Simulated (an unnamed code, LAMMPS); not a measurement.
# An extra electron or hole in a frame of Ca2+ triflate in propylene carbonate and dimethoxyethane and ethylene carbonate from 300 K (124 atoms), part 2 of 4

Does an extra electron or hole in a frame of Ca2+ triflate in propylene carbonate and dimethoxyethane and ethylene carbonate from 300 K (124 atoms) stay spread out, or do the atoms trap it?

unnamed code; Kohn-Sham DFT, PBEsol, PAW (set soft_2), plane waves.

The cell: 32 C, 27 O, 56 H, 2 S, 6 F and 1 Ca. The network of contacts between molecules at the start is that of the classical potential that made the cell. The Brillouin zone is sampled at Γ only, in a cell whose shortest periodic width is 11 Å. The liquid is relaxed first.

So far. Step 2 (Single point at the start): The r.m.s. force at the start is 0.96 eV/Å. Step 3 (Relaxation): The relaxation converged after 49 steps, 6.83 eV below its start, with a largest force component of 0.044 eV/Å.

## Step 4: Single point at the relaxed geometry

One more single point at the end of the walk gives the fuller output and checks the residual forces.

input.yaml

```yaml
crystal:
  lattice:
    - [11.27467, 0.0, 0.0]
    - [0.0, 11.27467, 0.0]
    - [0.0, 0.0, 11.27467]
  atoms:
    - { symbol: C, position: [0.55402, 0.94578, 0.42664] }
    - { symbol: O, position: [0.47779, 0.99159, 0.33799] }
    - { symbol: C, position: [0.35954, 0.00609, 0.37659] }
    - { symbol: C, position: [0.29021, 0.89074, 0.36958] }
    - { symbol: O, position: [0.17628, 0.91015, 0.41784] }
    - { symbol: C, position: [0.10701, 0.80595, 0.41443] }
    [... 112 atom lines left out ...]
    - { symbol: O, position: [0.78022, 0.96897, 0.96628] }
    - { symbol: C, position: [0.71129, 0.13902, 0.11254] }
    - { symbol: F, position: [0.71254, 0.1667, 0.22841] }
    - { symbol: F, position: [0.60107, 0.10655, 0.08324] }
    - { symbol: F, position: [0.74091, 0.23539, 0.05113] }
    - { symbol: Ca, position: [0.96116, 0.04327, 0.85726] }
kpoints:
  mp_grid: { grid: [1, 1, 1] }
hamiltonian:
  xc: pbesol
scf:
  occupations: { method: fixed }
output:
  forces: true
  stress: true
  populations: true
  dos:
    method: { smearing: { sigma: 0.15 } }
    de: 0.1
    projected: { site_lists: { C: [C], Ca: [Ca], F: [F], H: [H], O: [O] } }
  eigenvalues: true
  write_density: true
  write_potential: true
  volumetric_format: npy
  elf: true
```

Run with:

```bash
$ dft run input.yaml --threads 4 --pin off --max-ram 8192MiB --backend cpu --events-out ev --progress --plain --runs-dir out
```

Numbers of over 12 decimals in the logs are rounded to 6 here.

The program printed:

```text
[...]
Crystal: 124 atoms, lattice volume = 1433.216 Å³
Basis set: ecut = 420 eV, 28017 PW (Γ), exchange–correlation on 160×160×160 points (8 copies of the dense FFT grid, shifted against one another)
Bands: 329, of which v1, the nominal top of the filled ones, is band 205 counted from 1 (204 counted from 0)
Symmetry: 1 space group operations
[...]
k-points: 1
[...]
SCF iter   1: F=—  HF=-32272.641283 eV  |F-HF|=—  |Δ(HF+E_count)|=         —  Δρ=7.50e-3  dr2=7.81e-1  ethr=1.77e-3  ⟨swp⟩=4.0  Hψ=1234  notcnv=0  defer=121
[...]
SCF iter  10: F=-32272.459323 eV  HF=-32272.459323 eV  |F-HF|=1.05e-8  |Δ(HF+E_count)|=   1.90e-7  Δρ=2.43e-6  dr2=8.69e-8  ethr=2.44e-11  ⟨swp⟩=24.0  Hψ=3510  notcnv=0
SCF 1 converged in 10 iterations: F = -32272.459323 eV  dr2 = 8.69e-8
[...]
WARN: The input density's exchange-correlation potential varies sharply where the density is thin. Do not read a vacuum level from v_tot or v_xc, or from such a field of the output density. On a cell that repeats whose density bears no net charge and no dipole along the vacuum's axis use v_es (v_loc + v_h of the components); [...]
SCF converged after 10 iterations
Free energy (F): -32272.459323 eV
[...]
Internal energy: -32272.459323 eV  (E = F + TS)
E sigma→0 (E₀):  -32272.459323 eV
Fermi energy:    -0.314462 eV
[...]
--- Forces (eV/Å), atoms counted from 1 ---
  atom   1  C     -0.00068323     0.00131457    -0.00315165
  atom   2  O     -0.00176812    -0.00060716     0.00359890
  atom   3  C      0.00215559    -0.00027323     0.00118007
  atom   4  C     -0.00167812    -0.00141691    -0.00230475
  atom   5  O      0.00444932     0.00443357     0.00234051
  atom   6  C     -0.00443866    -0.00611602     0.00067030
  atom   7  H      0.00010354     0.00024475    -0.00077208
  atom   8  H      0.00010308     0.00028480    -0.00058461
  atom   9  H      0.00114446     0.00010179     0.00083058
  atom  10  H      0.00002180    -0.00054543    -0.00158394
  atom  11  H     -0.00064467     0.00107985    -0.00117811
  atom  12  H     -0.00029497     0.00116330     0.00351001
  atom  13  H      0.00058356     0.00182667    -0.00124942
  atom  14  H      0.00025329     0.00070227    -0.00012439
[...]
atom 123  F     -0.00019772    -0.00020290    -0.00278086
  atom 124  Ca    -0.00219025    -0.00202654     0.00311355
  max |Σ_I F_I| component: 2.55e-4 eV/Å
--- Stress (GPa, compression-positive) ---
        0.085010      -0.011428       0.022841
       -0.011428       0.169380       0.016425
        0.022841       0.016425       0.233263
  P = ⅓ Tr σ = 0.1626 GPa (1.626 kbar)
--- Band table (eV) ---
[...]
--- Löwdin populations: 124 sites ---
  site symbol       q [e]
     0      C      4.2532
     1      O      6.3231
     2      C      4.0598
[...]
123     Ca      8.2781
  spilling = 0.013828 (of n_electrons = 410.000000)
```

Elapsed: 12 s, on 4 threads of AMD EPYC 9R14 (Zen 4), shared host; peak memory 1.9 GiB; 45 s of CPU time.

The program notes that the exchange-correlation potential is rough where the density is thin.

The run gave:

```yaml
free_energy: -32272.4593 eV
free_energy_per_atom: -260.2618 eV/atom
scf_cycles: 10
pressure: 0.1626 GPa
r_m_s_force_component: 0.00585 eV/Å
longest_force: 0.04892 eV/Å
fermi_energy: -0.3145 eV
spacing_of_highest_filled_and_lowest_empty_level: 4.633 eV
spilling_of_the_projection: 0.01383
```

Löwdin charges by element and coordination (they lack the spilled electrons, 0.046 e an atom on average):

| element | coordination | atoms | mean charge (e) | spread | least | most |
| --- | --- | --- | --- | --- | --- | --- |
| C | all | 32 | 0.0373 | 0.374 | -0.489 | 0.723 |
| C | 3 | 5 | 0.709 | 0.01 | 0.699 | 0.723 |
| C | 4 | 27 | -0.0871 | 0.259 | -0.489 | 0.651 |
| Ca | all | 1 | 1.72 | 0 | 1.72 | 1.72 |
| F | all | 6 | -0.210 | 0.0114 | -0.227 | -0.195 |
| H | all | 56 | 0.198 | 0.0203 | 0.155 | 0.236 |
| O | all | 27 | -0.430 | 0.200 | -0.841 | -0.248 |
| O | 1 | 6 | -0.582 | 0.178 | -0.768 | -0.399 |
| O | 2 | 19 | -0.388 | 0.193 | -0.841 | -0.248 |
| O | 3 | 2 | -0.369 | 0.0032 | -0.373 | -0.366 |
| S | all | 2 | 2.26 | 0.0127 | 2.25 | 2.27 |

Density of states as counts of states in windows of 1 eV (from the Fermi level), total and the larger projections:

| from (eV) | to (eV) | total | O p | C p | H s | F p |
| --- | --- | --- | --- | --- | --- | --- |
| -10 | -9 | 21.8 | 4.4 | 5.3 | 1.8 | 4.8 |
| -9 | -8 | 8.1 | 1.8 | 2.1 | 0.9 | 1.2 |
| -8 | -7 | 18.8 | 6.7 | 6.9 | 2.1 | 0.4 |
| -7 | -6 | 34.2 | 11.5 | 12.7 | 4.7 | 1.1 |
| -6 | -5 | 46.0 | 14.5 | 12.7 | 4.8 | 9.7 |
| -5 | -4 | 35.8 | 7.3 | 12.4 | 5.1 | 9.6 |
| -4 | -3 | 39.9 | 16.3 | 13.9 | 6.6 | 1.3 |
| -3 | -2 | 32.5 | 18.9 | 7.3 | 4.4 | 0.3 |
| -2 | -1 | 35.3 | 25.0 | 4.7 | 3.5 | 0.7 |
| -1 | 0 | 12.6 | 9.2 | 1.2 | 1.8 | 0.0 |
| 0 | 1 | 1.7 | 1.2 | 0.2 | 0.3 | 0.0 |
| 1 | 4 | 0.0 | 0.0 | 0.0 | 0.0 | 0.0 |
| 4 | 5 | 6.1 | 1.6 | 2.4 | 0.7 | 0.0 |

With fixed occupations the program's Fermi level is the highest filled level; weight inside the gap is the broadening of levels at its edges.

Between -26 and -10 eV lie 117 more states.

Not all projections were asked for or kept, so they needn't add up to the total.

The levels nearest the highest filled one (over half full), pooled over k-points and spins:

```
level less the highest filled one (eV)  occupation
                                -0.799           2
                                -0.709           2
                                -0.455           2
                                -0.311           2
                                -0.149           2
                                     0           2
                                  4.63           0
                                  4.76           0
                                  4.83           0
                                  5.06           0
                                  5.12           0
                                  5.20           0
```

Valence density in the ab plane at fractional z = 0.096, with atoms of H and C and O and S and F within 0.2 Å of it. It is the smooth field of the valence electrons, not physical close to the nuclei.

Ten steps, logarithmic in the rise over the least value, from '0' (0.00 × 1e0 e/Å³) to '9' (9.60 × 1e0 e/Å³), each cell a mean:
```
00122100000000000000001245554221
11345210000000011221100234432100
23455310000012234454210112221001
45554210000245655665310000000012
56544310001358765664310000000013
33333210001256654454321000000002
11111100001235543444332100000000
00000000001234556654332100000000
00000000011234578864211000000000
00000000001112368863100000000000
11100000000000134431000000000001
43210011100000001100000000000013
54211244310011100000000000000013
22101245421233321000000000000012
00001234322355543210000000000000
00000223212456665410000000000000
00000222112456554310012332000000
00000111101355422100024664200000
00000000001232110001135775200000
00000000000000000234445653111111
10000000000000001479766654223453
31000000000000001489865655446886
31000000000000001356533455556886
20000000000000000012211344355554
```
Columns run along a (11.3 Å), rows up along b (11.3 Å). Atoms in or near the plane, at fractional coordinates: H at (0.01, 0.81), H at (0.12, 0.92), C at (0.42, 0.34), H at (0.02, 0.48), H at (0.22, 0.45), O at (0.52, 0.63), C at (0.54, 0.83), S at (0.82, 0.02), C at (0.71, 0.14), F at (0.60, 0.11).

Electrostatic potential energy in the ab plane at fractional z = 0.096, with atoms of H and C and O and S and F within 0.2 Å of it. With pseudopotentials it is smooth inside the atoms' cores, unlike the true potential.

Ten even steps from '_' (-41 eV) to '@' (6 eV), each cell a mean:
```
@@@@@@%%%%@@@@@@@@@@@@@@@@@@@@@@@@@@@@@@@@@@@@%%++..__::**%%@@@@
@@@@%%==--%%@@@@@@@@@@@@@@@@@@@@@@@@@@@@@@@@@@@@%%##**##%%@@@@@@
@@%%##****%%@@@@@@@@@@@@@@@@@@%%##++**%%@@@@@@@@@@@@@@@@@@@@@@@@
##**----##@@@@@@@@@@@@@@%%**++**..____++%%@@@@@@@@@@@@@@@@@@@@%%
..--++++##@@@@@@@@@@@@@@**..__--::__..**%%@@@@@@@@@@@@@@@@@@@@##
##%%%%%%%%%%@@@@@@@@@@@@##----**##****##%%@@@@@@@@@@@@@@@@@@@@@@
@@@@@@@@@@@@@@@@@@@@@@@@##****##%%##****%%%%%%@@@@@@@@@@@@@@@@@@
@@@@@@@@@@@@@@@@@@@@@@%%**--==++----**##%%%%%%@@@@@@@@@@@@@@@@@@
@@@@@@@@@@@@@@@@@@@@@@@@%%****::____--%%@@@@@@@@@@@@@@@@@@@@@@@@
@@@@@@@@@@@@@@@@@@@@@@@@@@@@%%==....++@@@@@@@@@@@@@@@@@@@@@@@@@@
@@@@@@@@@@@@@@@@@@@@@@@@@@@@@@@@%%%%@@@@@@@@@@@@@@@@@@@@@@@@@@@@
**##@@@@@@@@@@@@@@@@@@@@@@@@@@@@@@@@@@@@@@@@@@@@@@@@@@@@@@@@@@@@
::==%%@@@@@@**==%%@@@@@@@@@@@@@@@@@@@@@@@@@@@@@@@@@@@@@@@@@@@@%%
%%%%@@@@@@@@++::##@@@@@@@@%%@@@@@@@@@@@@@@@@@@@@@@@@@@@@@@@@@@@@
@@@@@@@@@@@@%%%%%%@@@@%%++::==##%%@@@@@@@@@@@@@@@@@@@@@@@@@@@@@@
@@@@@@@@@@@@@@@@@@@@@@**..____====**@@@@@@@@@@@@@@@@@@@@@@@@@@@@
@@@@@@@@@@@@@@@@@@@@@@%%==..--**##%%@@@@@@@@@@@@@@@@@@@@@@@@@@@@
@@@@@@@@@@@@@@@@@@@@@@%%**##%%@@@@@@@@@@@@@@%%==++%%@@@@@@@@@@@@
@@@@@@@@@@@@@@@@@@@@@@@@%%%%@@@@@@@@@@@@@@%%**::--##@@@@@@@@@@@@
@@@@@@@@@@@@@@@@@@@@@@@@@@@@@@@@@@@@%%####++....==%%@@@@@@@@@@@@
@@@@@@@@@@@@@@@@@@@@@@@@@@@@@@@@@@%%--__....____::##%%@@@@####@@
@@@@@@@@@@@@@@@@@@@@@@@@@@@@@@@@@@##..____--::::++**++**++....==
@@@@@@@@@@@@@@@@@@@@@@@@@@@@@@@@@@@@**++**%%%%##==..__..::__..==
@@@@@@@@@@@@@@@@@@@@@@@@@@@@@@@@@@@@@@@@@@@@%%##::__..__--**##@@
```
Columns run along a (11.3 Å; values clipped at the 3rd and 97th percentile), rows up along b (11.3 Å). Atoms in or near the plane, at fractional coordinates: H at (0.01, 0.81), H at (0.12, 0.92), C at (0.42, 0.34), H at (0.02, 0.48), H at (0.22, 0.45), O at (0.52, 0.63), C at (0.54, 0.83), S at (0.82, 0.02), C at (0.71, 0.14), F at (0.60, 0.11).

Filled and empty levels are parted by 4.63 eV (at Γ alone); a semilocal functional tends to put such gaps too low. In a disordered cell it changes from sample to sample and from frame to frame. Mean Löwdin charges: C +0.04, Ca +1.72, F -0.21, H +0.20, O -0.43, S +2.26 e (they miss 1.4 % of the electrons, so they add up to more than the cell's charge).

## Step 5: An extra electron, atoms held

The electron count changes by one with the atoms held: a vertical process, on a uniform background, with spin and a narrow Fermi–Dirac smearing. Its energy against the neutral cell hangs on the program's zero of potential.

input.yaml

```yaml
crystal:
  lattice:
    - [11.27467, 0.0, 0.0]
    - [0.0, 11.27467, 0.0]
    - [0.0, 0.0, 11.27467]
  atoms:
    [... the 124 atom lines of step 4 ...]
total_charge: -1
kpoints:
  mp_grid: { grid: [1, 1, 1] }
hamiltonian:
  xc: pbesol
scf:
  occupations: { method: fermi_dirac, width: 0.01 }
  lower_state_search: "off"
output:
  forces: true
  stress: true
  populations: true
  dos:
    method: { smearing: { sigma: 0.1 } }
    de: 0.1
    projected: { site_lists: { C: [C], Ca: [Ca], F: [F], H: [H], O: [O] } }
  eigenvalues: true
  write_density: true
  write_potential: true
  volumetric_format: npy
magnetization:
  spin_polarized: true
  initial_magnetization: 1
```

The program printed:

```text
[...]
Crystal: 124 atoms, lattice volume = 1433.216 Å³
Basis set: ecut = 420 eV, 28017 PW (Γ), exchange–correlation on 160×160×160 points (8 copies of the dense FFT grid, shifted against one another)
Bands: 330, of which v1, the nominal top of the filled ones, is band 206 counted from 1 (205 counted from 0)
Symmetry: 1 space group operations
[...]
k-points: 1
[... 18 lines on functional and potentials left out ...]
Starting moments: Σ|m| = 1 μB on 124 of 124 sites
[...]
SCF iter   1: F=—  HF=-32379.280270 eV  |F-HF|=—  |Δ(HF+E_count)|=         —  Δρ=1.02e-1 (↑1.02e-1 ↓1.02e-1)  dr2=1.35e3  dr2_m=2.20e-2  M=1.000 μB ∫|m|=1.016 μB  β_m=1.00  ethr=3.10e-3  ⟨swp⟩=10.0  Hψ=3918  notcnv=0  defer=128
[...]
spin=Collinear: Resta preconditioning applied to the charge; magnetization (m = ρ↑ − ρ↓) channel mixes plain (no charge-response kernel on spin).
SCF iter   2: F=—  HF=-32319.934562 eV  |F-HF|=—  |Δ(HF+E_count)|=         —  Δρ=4.87e-2 (↑4.85e-2 ↓4.87e-2)  dr2=1.39e2  dr2_m=1.99e-2  M=0.109 μB ∫|m|=0.198 μB  β_m=0.30  ethr=3.10e-3  ⟨swp⟩=8.5  Hψ=1713  notcnv=0  defer=231
[...]
SCF iter  14: F=—  HF=-32268.083332 eV  |F-HF|=—  |Δ(HF+E_count)|=   2.30e-3  Δρ=9.43e-4 (↑9.43e-4 ↓2.90e-4)  dr2=4.60e-2  dr2_m=1.91e-3  M=0.998 μB ∫|m|=1.026 μB  β_m=0.30  ethr=1.73e-5  ⟨swp⟩=4.0  Hψ=474  notcnv=0  defer=230
[...]
spin-set hold released at iteration 14 (site moments contracting): the magnetisation degrees of freedom join the quasi-Newton model from the next iteration; the mixer history was flushed
SCF iter  15: F=—  HF=-32268.121027 eV  |F-HF|=—  |Δ(HF+E_count)|=   3.77e-2  Δρ=7.94e-3 (↑7.94e-3 ↓2.36e-4)  dr2=2.60e0  dr2_m=2.03e-1  M=0.989 μB ∫|m|=1.030 μB  β_m=0.17  ethr=1.12e-5  ⟨swp⟩=5.5  Hψ=894  notcnv=0  defer=230  recentre
[...]
SCF iter  31: F=-32268.072979 eV  HF=-32268.072979 eV  |F-HF|=1.06e-9  |Δ(HF+E_count)|=  2.04e-10  Δρ=2.75e-7 (↑2.75e-7 ↓8.36e-8)  dr2=1.87e-9  dr2_m=3.26e-10  M=0.998 μB ∫|m|=1.028 μB  ethr=3.65e-12  ⟨swp⟩=6.0  Hψ=2849  notcnv=0
SCF 1 converged in 31 iterations: F = -32268.072979 eV  dr2 = 1.87e-9
[...]
SCF converged after 31 iterations
Magnetization: 0.9983 μB (205.9991 up, 205.0009 down)
Absolute magnetization: 1.0293 μB (∫|ρ↑−ρ↓|, with the PAW one-centre terms)
[...]
Per-site moments (μB) at R_I (Å): [(0.00201437, 0.454037), (0.000801889, 0.582433), (0.00075847, 0.454984), (0.00105103, 0.458138), (0.00158319, 0.582142), [...]
Free energy (F): -32268.072979 eV
[...]
Internal energy: -32268.065916 eV  (E = F + TS)
E sigma→0 (E₀):  -32268.069447 eV
Entropy (-TS):   -0.007064 eV (-0.057 meV/atom)
Fermi energy:    4.311895 eV
[...]
--- Forces (eV/Å), atoms counted from 1 ---
  atom   1  C     -0.00670407     0.01482149     0.00671496
  atom   2  O     -0.06496943     0.07704905    -0.00579734
  atom   3  C      0.03021770    -0.03231470    -0.00722544
  atom   4  C     -0.01939914     0.01478848     0.01358458
  atom   5  O      0.08156461     0.05587219    -0.01107568
  atom   6  C      0.00942208     0.02256343     0.01329022
  atom   7  H     -0.00636631    -0.00033421     0.00135928
  atom   8  H      0.04279303    -0.00705626     0.00049427
  atom   9  H      0.03338298    -0.05194865     0.02409637
  atom  10  H     -0.00003468     0.00217042    -0.00238829
  atom  11  H     -0.02022361     0.00943808    -0.01617770
  atom  12  H      0.00462616    -0.00738593     0.00657132
  atom  13  H      0.00577437     0.00639699    -0.01016291
  atom  14  H     -0.00484058    -0.01063604     0.01455494
[...]
atom 123  F     -0.00910817     0.04036216    -0.01656404
  atom 124  Ca     0.08383201    -0.07651532    -0.07724007
  max |Σ_I F_I| component: 3.28e-5 eV/Å
--- Stress (GPa, compression-positive) ---
        0.189612       0.011313       0.037964
        0.011313       0.236238       0.041145
        0.037963       0.041145       0.253133
  P = ⅓ Tr σ = 0.2263 GPa (2.263 kbar)
--- Band table (eV) ---
[...]
--- Löwdin populations: 124 sites ---
  site symbol       q [e]    m [muB]
     0      C      4.2617     0.0096
     1      O      6.3278     0.0009
     2      C      4.0643     0.0034
[...]
123     Ca      8.2896     0.0101
  spilling = 0.014552 (of n_electrons = 411.000000)
```

Elapsed: 43 s, on 4 threads; peak memory 2.9 GiB.

An extra electron, atoms held: the energy stands 4.39 eV above that of the reference, with a moment of 1.00 μB.

The levels nearest the highest filled one (over half full), pooled over k-points and spins:

| level less the highest filled one (eV) | occupation |
| --- | --- |
| -4.90 | 1 |
| -4.79 | 1 |
| -4.78 | 1 |
| 0 | 0.888 |
| 0.0415 | 0.111 |
| 0.0913 | 0.001 |
| 0.144 | 0 |
| 0.176 | 0 |

Spin density in the ab plane at fractional z = 0.096, with atoms of H and C and O and S and F within 0.2 Å of it.

Ten even steps from '0' (-0.33 × 1e-3 e/Å³) to '9' (7.67 × 1e-3 e/Å³), each cell a mean:
```
00000111110000000000000011122100
00000001111000000000000000011100
00110000111000000242000000001100
02672000111000000395100000111110
01562000110001311212000111111111
00110001111001201100001222222211
00000011111000000110002333322211
00000111111110001000013443322111
00001111111110013200012333221110
00000111111000000000012222211000
00000111100000000000011111110000
00000011000000000000001111100000
01100000000000000000000000000000
11000000000000000000000000000000
00000001000000000000000000000000
00000000000001210000000000000000
00000000000000100000000000000000
00000000000000000000000000000000
00000000000000000000000000000000
00000000000000000000011000000000
00000000000000000011001321000000
00000000000000000000001320000000
00000000000000000000000000000110
00000111000000000000000011111000
```
Columns run along a (11.3 Å), rows up along b (11.3 Å). Atoms in or near the plane, at fractional coordinates: H at (0.01, 0.81), H at (0.12, 0.92), C at (0.42, 0.34), H at (0.02, 0.48), H at (0.22, 0.45), O at (0.52, 0.63), C at (0.54, 0.83), S at (0.82, 0.02), C at (0.71, 0.14), F at (0.60, 0.11).

(Part 2 of 4 ends here.)

[Logs are printed without paths, hosts, clocks, repeated set-up lines and the standing remarks that a program may print on its own settings, such as how far it seeks lower states.]

[Hosts, paths, dates, database ids (printed as entryN), source tags and the programs' standing remarks are cut or masked in the printed files.]
